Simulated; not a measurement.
# TiS2 (model cell, started as fluorite): phonons and vibrational spectra, part 2 of 2

Aim: the phonons of TiS2 (model cell, started as fluorite) at a cell relaxed beforehand at this level. After the zone centre comes a 4×4×4 q mesh on a 12×12×12 k mesh.

DFT PBE, scalar-relativistic, plane waves, PAW.

So far. Step 2 (Modes at Γ): Before it was imposed, the acoustic sum rule was missed by 1.6e-5 eV/Å². Small misses are needed for a sound result but don't prove that mesh and cutoff are converged. The lowest optical mode is real, 171 cm⁻¹.

The structure was built from a prototype and need not be the compound's stable phase.

## 3. The dispersion

Stability and thermal properties need the whole zone. Linear response on a 4×4×4 q mesh gives force constants as far as a supercell of that size would.

input.yaml

```yaml
crystal:
  lattice:
    - [0.0, 2.9972305615, 2.9972305615]
    - [2.9972305615, 0.0, 2.9972305615]
    - [2.9972305615, 2.9972305615, 0.0]
  atoms:
    - { symbol: Ti, position: [0.0, 0.0, 0.0] }
    - { symbol: S, position: [0.25, 0.25, 0.25] }
    - { symbol: S, position: [0.75, 0.75, 0.75] }
kpoints:
  mp_grid: { grid: [12, 12, 12] }
hamiltonian:
  xc: pbe
scf:
  occupations: { method: methfessel_paxton, width: 0.15 }
output:
  eigenvalues: true
phonons:
  method: dfpt
  qmesh: [4, 4, 4]
  temperatures: { t_max: 1000, t_step: 50 }
  qpath:
    path:
      - [[0.0, 0.0, 0.0], [0.5, 0.0, 0.5], [0.625, 0.25, 0.625]]
      - [[0.375, 0.375, 0.75], [0.0, 0.0, 0.0], [0.5, 0.5, 0.5], [0.5, 0.25, 0.75], [0.5, 0.0, 0.5]]
    npoints: 10
```

Run with:

```bash
dft run input.yaml --threads 4 --pin off --max-ram 7168MiB --backend cpu --events-out ev --progress --plain --runs-dir out
```

Numbers of over 12 decimals in the logs are rounded to 6 here.

Log:

```text
Warning: phonons: the dynamical matrix that this run interpolates holds no multipole term above the dipole-dipole one, and a site of this crystal is no centre of inversion, so its interpolated transverse optical and acoustic branches and sound speeds can stay off near Gamma, and the density of states and the thermodynamics with them. What a run solves at a wave vector of phonons.qpoints, Gamma apart, where the deck admits one, is free of this, and under fd what a larger phonons.supercell samples
[...]
Crystal: 3 atoms, lattice volume = 53.851 Å³
Basis set: ecut = 420 eV, 1067 PW (Γ), exchange–correlation on 60×60×60 points (8 copies of the dense FFT grid, shifted against one another)
Bands: 16, of which v1, the nominal top of the filled ones, is band 12 counted from 1 (11 counted from 0)
Symmetry: 48 space group operations
k-points: 72 of 1728
[...]
SCF iter   1: F=—  HF=-4306.383720 eV  |F-HF|=—  |Δ(HF+E_count)|=         —  Δρ=4.23e-3  dr2=4.70e-3  ethr=1.77e-3  ⟨swp⟩=5.0  Hψ=5895  notcnv=0
[...]
SCF iter   8: F=-4306.385136 eV  HF=-4306.385136 eV  |F-HF|=7.28e-12  |Δ(HF+E_count)|=  3.01e-10  S|Δr|=    0.00e0  Δρ=1.15e-7  dr2=6.52e-12  ethr=1.00e-12  ⟨swp⟩=4.6  Hψ=6033  notcnv=0
SCF 1 converged in 8 iterations: F = -4306.385136 eV  dr2 = 6.52e-12
[...]
iter 1 solved again at ethr=3.94e-8 eV; its pass at ethr=3.10e-3 eV (dr2=9.46e-6 eV) is discarded
SCF iter   1: F=—  HF=-4306.385136 eV  |F-HF|=—  |Δ(HF+E_count)|=         —  Δρ=2.17e-7  dr2=3.51e-11  ethr=3.94e-8  ⟨swp⟩=3.1  Hψ=9143  notcnv=0
eigensolver tolerance schedule: the retry pair's looser diagonalisation over-reported the residual by 269660.13 of it (diagonalisation noise at an unbounded share of the residual, at the tolerance the schedule requests for it); recorded, not acted on — ethr = c·dr2/N_el stays at c = 1.0e-1
[...]
SCF iter   2: F=—  HF=-4306.385136 eV  |F-HF|=—  |Δ(HF+E_count)|=   4.01e-7  S|Δr|=    0.00e0  Δρ=1.33e-7  dr2=7.54e-12  ethr=1.00e-12  ⟨swp⟩=2.9  Hψ=5374  notcnv=0
SCF iter   3: F=-4306.385136 eV  HF=-4306.385136 eV  |F-HF|=0.00e0  |Δ(HF+E_count)|=  1.82e-12  S|Δr|=    0.00e0  Δρ=4.29e-8  dr2=6.60e-13  ethr=1.00e-12  ⟨swp⟩=1.0  Hψ=2594  notcnv=0
SCF 2 converged in 3 iterations: F = -4306.385136 eV  dr2 = 6.60e-13
phonons: the bands overlap, so this run is a metal and interpolates without the dipole-dipole term. If the crystal is really an insulator or semiconductor, its LO-TO splitting is missing
NSCF: frozen V_eff on 72 k-points
[...]
DFPT response loops at q = (0, 0, 0) (fractional): preconditioner auto → Kerker (q_TF=auto, 2.384 Å⁻¹) (partly filled bands, converged f_vac=0.019); β = 1.00, the filter's whole step (`scf.mixing.beta` (0.50) is not read by the response loops under this deck's `scf.mixing.preconditioner`; to damp them name `kerker` or `kerker_dos`, under which they read `scf.mixing.beta`, and type it under 1.00, their step now; both keys bind the ground state too); Broyden in place of MSR1
[...]
SCF converged after 8 iterations
[...]
Free energy (F): -4306.385136 eV
[...]
Internal energy: -4306.386143 eV  (E = F + TS)
E sigma→0 (E₀):  -4306.385388 eV
Entropy (-TS):   0.001007 eV (0.336 meV/atom)
Fermi energy:    9.624428 eV
[...]
--- Band table (eV; the first three rows and the last of 72) ---
  k-point 0: bands = [... 8 lower, 4.4562, 8.9575, 8.9575, 8.9575, 9.3587, 9.3587, 12.4191, 12.4191]
  k-point 1: bands = [... 8 lower, 4.6107, 8.5577, 8.5577, 8.7204, 9.6822, 9.6822, 12.0823, 12.3191]
  k-point 2: bands = [... 8 lower, 5.0118, 8.0132, 8.0132, 8.1409, 9.9653, 9.9653, 11.5081, 12.1725]
  k-point 71: bands = [... 8 lower, 6.2241, 6.2241, 7.9091, 9.9096, 10.1113, 10.1611, 11.0608, 11.0608]
--- Phonons (Γ-DFPT): 2 representative perturbations + reference (Σ response iterations 6) ---
  ASR residual: 1.869e-5 → 0.000e0 eV/Å²; symmetrization residual: 1.133e-6 eV/Å²
  ASR residual per site (eV/Å²): 1.06e-5 1.87e-5 1.87e-5
  Γ frequencies (cm⁻¹): 0.00 0.00 0.00 170.92 170.92 170.92 236.65 236.65 236.65
--- Phonons (arbitrary-q DFPT): 8 irreducible q on the 4×4×4 mesh ---
  q = [0.0000, 0.0000, 0.0000] (star 1, of the zone-centre solve; hermiticity 5.61e-7, symmetrization 2.84e-12): -0.00 0.00 0.00 170.92 170.92 170.92 236.65 236.65 236.65
  q = [0.0000, 0.0000, 0.2500] (star 8, 2 solved perturbations on 936 of 1728 k-point pairs; hermiticity 7.70e-7, symmetrization 1.96e-12): 41.10 41.10 89.83 104.87 104.87 130.36 213.89 228.95 228.95
[...]
q = [0.0000, 0.2500, 0.2500] (star 6, 4 solved perturbations in 1608 linear systems a pass and spin channel, the states on 510 of 1728 k-point pairs; hermiticity 6.03e-7, symmetrization 3.63e-13): -66.75 -66.75 62.89 84.19 84.19 156.43 237.06 237.06 248.66
[...]
sum rule: each row above includes the acoustic sum rule's correction from the zone centre's row sums; it moved no ω² by more than (0.40 cm⁻¹)²
  mesh force constants: q→R imaginary residual 1.41e-17; ASR residual 1.869e-5 → 0.000e0 eV/Å²; symmetrization residual 1.776e-15 eV/Å²
  interpolated dispersion: 62 rows × 9 modes
  density of states and harmonic sums: on the 20×20×20 q-mesh, interpolated from the force constants of a 4×4×4 supercell (no non-analytic term)
  largest difference from the sums on the solved wave vectors: F 2.41e-2 eV, S 3.67e-5 and C_V 1.26e-5 eV/K
  zero-point energy: 0.069905 eV/cell   skipped modes (ω ≤ 0): 599, of them read as no rigid motion or as one in doubt: 596 (2.427e0 modes/cell left out, lowest -264.59 cm⁻¹)   left out of the sums: 2.70e-1 of the cell's modes: C_V's classical limit lies that fraction below 3 k_B per atom; for a crystal, a wire or a layer, F and S can be off by more, and a phonons.interpolated_qmesh denser along its periods is the remedy for the sampling
```

It took 5.9 min on 4 threads of Arm Neoverse V1, shared host; peak memory 3.6 GiB.

This step gave:

| Property | Result |
| --- | --- |
| sum-rule residual before enforcement | 1.87e-5 eV/Å² |
| lowest frequency on the path | -264.6 cm⁻¹ |
| highest frequency on the path or at a solved wavevector | 309 cm⁻¹ |
| lowest mode on the q mesh (acoustic modes at Γ apart) | -264.6 cm⁻¹ |

Frequencies (cm⁻¹) solved at each irreducible wavevector; negative means imaginary. Frequencies by wavevector, by row:

| q in reciprocal lattice units | star | mode 1 | mode 2 | mode 3 | mode 4 | mode 5 | mode 6 | mode 7 | mode 8 | mode 9 |
| --- | --- | --- | --- | --- | --- | --- | --- | --- | --- | --- |
| 0 0 0 | 1 | 0 | 0 | 0 | 170.9 | 170.9 | 170.9 | 236.7 | 236.7 | 236.7 |
| 0 0 0.25 | 8 | 41.1 | 41.1 | 89.8 | 104.9 | 104.9 | 130.4 | 213.9 | 228.9 | 228.9 |
| 0 0 -0.5 | 4 | -70.7 | -70.7 | 83.3 | 83.3 | 115.5 | 200.3 | 209.4 | 220.7 | 220.7 |
| 0 0.25 0.25 | 6 | -66.8 | -66.8 | 62.9 | 84.2 | 84.2 | 156.4 | 237.1 | 237.1 | 248.7 |
| 0 0.25 -0.5 | 24 | -125.5 | -88.3 | -49.5 | 111 | 119.6 | 162.1 | 218.7 | 235.6 | 274.9 |
| 0 0.25 -0.25 | 12 | -104.5 | -36.9 | 25.3 | 114.1 | 155.4 | 179.3 | 186.7 | 231 | 253.7 |
| 0 -0.5 -0.5 | 3 | -264.6 | -110.3 | -110.3 | 128 | 128 | 202.6 | 225.4 | 225.4 | 309 |
| 0.25 -0.5 -0.25 | 6 | -168.7 | -107.1 | -104.9 | 101.9 | 101.9 | 172.9 | 172.9 | 270.8 | 282.7 |

Interpolated from a 4×4×4 q mesh. Phonon branches along the path, in cm⁻¹:

| point | branch 1 | branch 2 | branch 3 | branch 4 | branch 5 | branch 6 | branch 7 | branch 8 | branch 9 |
| --- | --- | --- | --- | --- | --- | --- | --- | --- | --- |
| Γ | 0 | 0 | 0 | 171 | 171 | 171 | 237 | 237 | 237 |
| halfway | -67 | -67 | 63 | 84 | 84 | 156 | 237 | 237 | 249 |
| X | -265 | -110 | -110 | 128 | 128 | 203 | 225 | 225 | 309 |
| halfway | -241 | -108 | -107 | 114 | 123 | 193 | 222 | 231 | 305 |
| U | -178 | -95 | -77 | 87 | 126 | 163 | 213 | 242 | 292 |
| jump to K | -178 | -95 | -77 | 87 | 126 | 163 | 213 | 242 | 292 |
| halfway | -101 | -54 | 58 | 114 | 160 | 184 | 193 | 208 | 247 |
| Γ | 0 | 0 | 0 | 171 | 171 | 171 | 237 | 237 | 237 |
| halfway | 41 | 41 | 90 | 105 | 105 | 130 | 214 | 229 | 229 |
| L | -71 | -71 | 83 | 83 | 116 | 200 | 209 | 221 | 221 |
| halfway | -81 | -60 | 59 | 80 | 121 | 161 | 201 | 252 | 254 |
| W | -169 | -107 | -105 | 102 | 102 | 173 | 173 | 271 | 283 |
| halfway | -223 | -110 | -92 | 61 | 142 | 182 | 209 | 245 | 301 |
| X | -265 | -110 | -110 | 128 | 128 | 203 | 225 | 225 | 309 |

The phonon branches as a text plot (rows in cm⁻¹):

```
    297 |        **********                                 *****
    273 |       *          **                          *****
    249 | ******         *************              ****    ***
    225 |**  *************   *** ********************         ***
    201 |  **    *******  ***  *****         ***********    *****
    178 |****   *       **   *****   ****     **    **  **** *
    154 | *    *          * *** ******   *   *        **    **
    130 |  * **   ***********       *     ***         *    *  ***
    106 |   *   **     **    *****          * ******** ****
     82 |  * ***         ****     **       ********* ***   *  *
     58 |      *            *   *****    **         * *
     34 | *                    *    **  ******
     10 |*                 *          ***
    -14 | **                 **      *                       *
    -38 |   ***                  ****         *     **
    -61 |      *            *  ***             *********    *
    -85 |       *        ***                          ***    *
   -109 |       **********  *****                       *********
   -133 |                  *
   -157 |                                                **
   -181 |        *        *                                *
   -205 |                *                                  **
   -229 |         **    *                                     *
   -253 |           ****                                       **
         Γ           X  U|K            Γ         L        W     X
```

The phonon density of states has structure finer than the step of the table below, so its rows give means over 20 cm⁻¹, whole bins alone (the curve runs from -268 to 312 cm⁻¹). Peaks (cm⁻¹: height): -97.5: 0.0326, 97.5: 0.0280, 127.5: 0.0331, 162.5: 0.0361, 207.5: 0.0350, 237.5: 0.0540.

Tetrahedra on a 20×20×20 mesh, mean over bins of 5 cm-1. Interpolated from a 4×4×4 q mesh. Table of phonon density of states by wavenumber; means over each step:

wavenumber (cm⁻¹), phonon density of states (1/cm⁻¹/cell) and a bar:
```
     -240     0.0010 
     -220     0.0015 
     -200     0.0020 #
     -180     0.0026 #
     -160     0.0033 ##
     -140     0.0036 ##
     -120     0.0058 ###
     -100     0.0283 ##################
      -80     0.0264 #################
      -60     0.0236 ###############
      -40     0.0136 ########
      -20     0.0067 ####
        0     0.0057 ###
       20     0.0065 ####
       40     0.0095 ######
       60     0.0122 #######
       80     0.0153 ##########
      100     0.0244 ################
      120     0.0298 ###################
      140     0.0273 ##################
      160     0.0290 ###################
      180     0.0215 ##############
      200     0.0300 ###################
      220     0.0353 #######################
      240     0.0461 ##############################
      260     0.0207 #############
      280     0.0118 #######
      300     0.0062 ###
```

Phonopy on the run's constants, 17x17x17 mesh, Gaussian sigma 4.3 cm-1. Interpolated from a 4×4×4 q mesh. Partial phonon density of states against wavenumber; read off at these points; values in 1/cm⁻¹/cell:

| wavenumber (cm⁻¹) | S | Ti |
| --- | --- | --- |
| -260.0 | 3.7e-4 | 0 |
| -240.0 | 0.00115 | 0 |
| -220.0 | 0.00168 | 0 |
| -200.0 | 0.00113 | 1.0e-5 |
| -180.0 | 0.00288 | 3.8e-5 |
| -160.0 | 0.00292 | 1.1e-4 |
| -140.0 | 0.00307 | 3.2e-4 |
| -120.0 | 0.00411 | 0.00107 |
| -100.0 | 0.00884 | 0.0216 |
| -94.0 | 0.00946 | 0.0207 |
| -80.0 | 0.00726 | 0.0184 |
| -60.0 | 0.00690 | 0.0144 |
| -40.0 | 0.00496 | 0.0106 |
| -20.0 | 0.00310 | 0.00517 |
| 0.0 | 3.7e-4 | 9.1e-4 |
| 20.0 | 0.00199 | 0.00242 |
| 40.0 | 0.00435 | 0.00613 |
| 60.0 | 0.00572 | 0.00790 |
| 80.0 | 0.0110 | 0.00395 |
| 100.0 | 0.0166 | 0.00739 |
| 116.8 | 0.0144 | 0.0158 |
| 120.0 | 0.0165 | 0.0149 |
| 140.0 | 0.0170 | 0.0114 |
| 160.0 | 0.0189 | 0.0104 |
| 165.8 | 0.0207 | 0.00959 |
| 180.0 | 0.0143 | 0.00716 |
| 200.0 | 0.0269 | 0.00302 |
| 220.0 | 0.0346 | 3.5e-4 |
| 237.3 | 0.0502 | 4.5e-4 |
| 240.0 | 0.0495 | 4.1e-4 |
| 260.0 | 0.0196 | 1.8e-4 |
| 280.0 | 0.0119 | 1.4e-4 |
| 300.0 | 0.00664 | 4.7e-5 |
| 320.0 | 1.3e-5 | 0 |

Symmetry leaves 8 wavevectors to solve. The lowest mode among them, the acoustic zeros apart, lies at q = (0, -0.5, -0.5) and is imaginary, 264.6i cm⁻¹, so the energy falls along it.

## 4. Isotope substitution, element S, natural mass 32.06 amu

An isotope changes the mass and not the force constants, so no new electronic calculation is needed; the shifts show which modes move this element.

The same force constants with the mass of S changed from 32.060 to 33.968 u (phonopy, no LO-TO term). Both lists are sorted by frequency; levels can cross, so a row need not hold one and the same mode. Modes under 3 cm⁻¹ are left out. Isotope shifts, by row:

| q | rank | natural mass (cm⁻¹) | changed mass (cm⁻¹) |
| --- | --- | --- | --- |
| 0 0 0 | 4 | 170.9 | 168.8 |
| 0 0 0 | 5 | 170.9 | 168.8 |
| 0 0 0 | 6 | 170.9 | 168.8 |
| 0 0 0 | 7 | 236.7 | 229.9 |
| 0 0 0 | 8 | 236.7 | 229.9 |
| 0 0 0 | 9 | 236.7 | 229.9 |
| 0 0 0.25 | 1 | 41.1 | 40.9 |
| 0 0 0.25 | 2 | 41.1 | 40.9 |
| 0 0 0.25 | 3 | 89.83 | 89.74 |
| 0 0 0.25 | 4 | 104.9 | 102.4 |
| 0 0 0.25 | 5 | 104.9 | 102.4 |
| 0 0 0.25 | 6 | 130.4 | 126.7 |
| 0 0 0.25 | 7 | 213.9 | 208 |
| 0 0 0.25 | 8 | 228.9 | 222.4 |
| 0 0 0.25 | 9 | 228.9 | 222.4 |
| 0 0 -0.5 | 1 | -70.66 | -70.25 |
| 0 0 -0.5 | 2 | -70.66 | -70.25 |
| 0 0 -0.5 | 3 | 83.28 | 81.37 |
| 0 0 -0.5 | 4 | 83.28 | 81.37 |
| 0 0 -0.5 | 5 | 115.5 | 114.9 |
| 0 0 -0.5 | 6 | 200.3 | 194.6 |
| 0 0 -0.5 | 7 | 209.4 | 204.5 |
| 0 0 -0.5 | 8 | 220.7 | 214.5 |
| 0 0 -0.5 | 9 | 220.7 | 214.5 |
| 0 0.25 0.25 | 1 | -66.75 | -66.64 |
| 0 0.25 0.25 | 2 | -66.75 | -66.64 |
| 0 0.25 0.25 | 3 | 62.89 | 61.1 |
| 0 0.25 0.25 | 4 | 84.19 | 81.91 |
| 0 0.25 0.25 | 5 | 84.19 | 81.91 |
| 0 0.25 0.25 | 6 | 156.4 | 155.8 |
| 0 0.25 0.25 | 7 | 237.1 | 230.4 |
| 0 0.25 0.25 | 8 | 237.1 | 230.4 |
| 0 0.25 0.25 | 9 | 248.7 | 242.6 |

A mode of this element alone would shift by -2.85 %. The highest zone-centre frequency without the field goes from 236.7 to 229.9 cm⁻¹ (-2.8 %). The product of the frequency ratios over all optical modes at Γ is 0.884; the product rule, (m/m′)^(3k/2) (M′/M)^(3/2) with k = 2 such atoms and M the mass of the cell, gives 0.884.

## 5. Isotope substitution, element Ti, natural mass 47.867 amu

The same for Ti, from 47.87 to 49.94 u.

A mode of this element alone would shift by -2.10 %. The highest zone-centre frequency without the field goes from 236.7 to 236.7 cm⁻¹ (+0.0 %). The product of the frequency ratios over all optical modes at Γ is 0.964; the product rule, (m/m′)^(3k/2) (M′/M)^(3/2) with k = 1 such atoms and M the mass of the cell, gives 0.964.

## 6. Results

| Item | Value |
| --- | --- |
| space group (within 0.01 Å) | Fm-3m |
| volume per atom | 18.0 Å³ |
| electronic character | no gap on this mesh |
| highest optical mode at the zone centre (no LO-TO term) | 237 cm⁻¹ |
| lowest optical zone-centre mode | 171 cm⁻¹ |
| lowest mode on the q mesh (acoustic modes at Γ apart) | -265 cm⁻¹ |
| highest frequency on the path or at a solved wavevector | 309 cm⁻¹ |
| imaginary modes on the 4×4×4 q mesh | yes |

Modes are clearly imaginary (beyond 10i cm⁻¹) at 6 of the 8 irreducible wavevectors, most at q = (0, -0.5, -0.5) (264.6i cm⁻¹), so this structure is not a minimum of the energy. The optical modes at Γ span 171 to 237 cm⁻¹. The highest mode in this list at Γ, 236.7 cm⁻¹, is mostly motion of S (100 % of the kinetic energy). With no gap, or one that is small against the smearing, the frequencies hang on the k mesh and the smearing, most of all near Kohn anomalies. A semilocal functional can close a gap that the real compound would have, so the metallic treatment may be an artefact of the level. The starting cell was built on a prototype and not taken from a measurement, so the phase need not exist. These are harmonic frequencies at zero temperature: anharmonic shifts, linewidths and thermal expansion are left out.

[Logs are printed without paths, hosts, clocks, repeated set-up lines and the standing remarks that a program may print on its own settings, such as how far it seeks lower states.]

[Hosts, paths, dates, database ids (printed as entryN), source tags and the programs' standing remarks are cut or masked in the printed files.]
